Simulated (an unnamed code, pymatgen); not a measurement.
## Powder indexing, worked

A single-phase powder gives the lines below with Cu Kα (mean) X-rays, λ = 1.54184 Å. Its formula is MoS.

The pattern is calculated, not measured: kinematic powder X-ray diffraction, neutral independent atoms without anomalous dispersion, Lorentz-polarisation factor of an unpolarised beam without monochromator (pymatgen; no thermal factor). Listed are the 25 strongest lines between 0° and 65°.

2θ in degrees (relative intensity): 18.438 (13), 23.948 (64), 28.906 (38), 34.526 (58), 35.782 (2.7), 36.684 (100), 37.375 (87), 37.898 (88), 41.357 (2.9), 43.828 (7.5), 45.011 (0.3), 46.041 (46), 46.650 (78), 47.943 (12), 52.705 (15), 53.372 (54), 53.738 (46), 55.296 (22), 57.451 (4.7), 57.938 (0.8), 59.947 (24), 61.241 (6.3), 62.181 (1.7), 62.305 (2.2), 63.291 (0.9)

**Task.** Index the lines, give the cell and say what the absences tell of the space group.

The lines index on orthorhombic axes, where 1/d² = h²/a² + k²/b² + l²/c². Least squares over the listed lines gives 1/a² = 0.010796, 1/b² = 0.104996 and 1/c² = 0.061631 Å⁻².

```
2θ (°)  1/d² obs  hkl  1/d² calc
18.438   0.04319  200    0.04318
23.948   0.07242  101    0.07243
28.906   0.10481  201    0.10482
34.526   0.14818  210    0.14818
35.782   0.15880  301    0.15880
36.684   0.16663  011    0.16663
37.375   0.17274  400    0.17274
37.898   0.17743  111    0.17742
41.357   0.20981  211    0.20981
43.828   0.23437  401    0.23437
45.011   0.24653  002    0.24652
46.041   0.25732  102    0.25732
46.650   0.26379  311    0.26379
47.943   0.27774  410    0.27773
52.705   0.33154  501    0.33154
53.372   0.33937  411    0.33937
53.738   0.34369  302    0.34369
55.296   0.36232  112    0.36232
```

(The table shows the first 18 lines; the rest index alike.) Cell: a = 9.6242 Å, b = 3.0861 Å, c = 4.0281 Å; volume 119.6 Å³. The axes may be named in another order, which changes the symbols below.

In the true structure no condition holds for general hkl: the lattice is primitive. Further conditions: 0kl: k+l=2n; hk0: h=2n (conditions on zones mark glide planes, those on rows screw axes). Absences alone leave Pn2_1a and Pnma; intensities must choose among them.

In the model, 4 formula units of MoS fill the cell, 15.0 Å³ a site, density 7.11 g/cm³.

Structure used (MoS, Pnma (no. 62)):

```csv
site,atom,x,y,z
4c,Mo,0.8927,3/4,0.8832
4c,S,0.1308,3/4,0.6283
```

The structure is made up (other elements in a known structure type) and was relaxed with DFT (PBE) in that symmetry; it need not be stable.

Measured cost of the runs behind these results (MoS), all on 4 threads of Arm Neoverse V1, shared host:

| program | run | level | atoms | k-mesh | cutoff | wall time |
| --- | --- | --- | --- | --- | --- | --- |
| pymatgen | X-ray powder pattern | – | – | – | – | 1.5 s |
| unnamed code | cell relaxation | PBE | 8 | 3×7×7 | 420 eV | 51 s |

[Logs are printed without paths, hosts, clocks, repeated set-up lines and the standing remarks that a program may print on its own settings, such as how far it seeks lower states.]

[A formula made up here can match a known compound.]
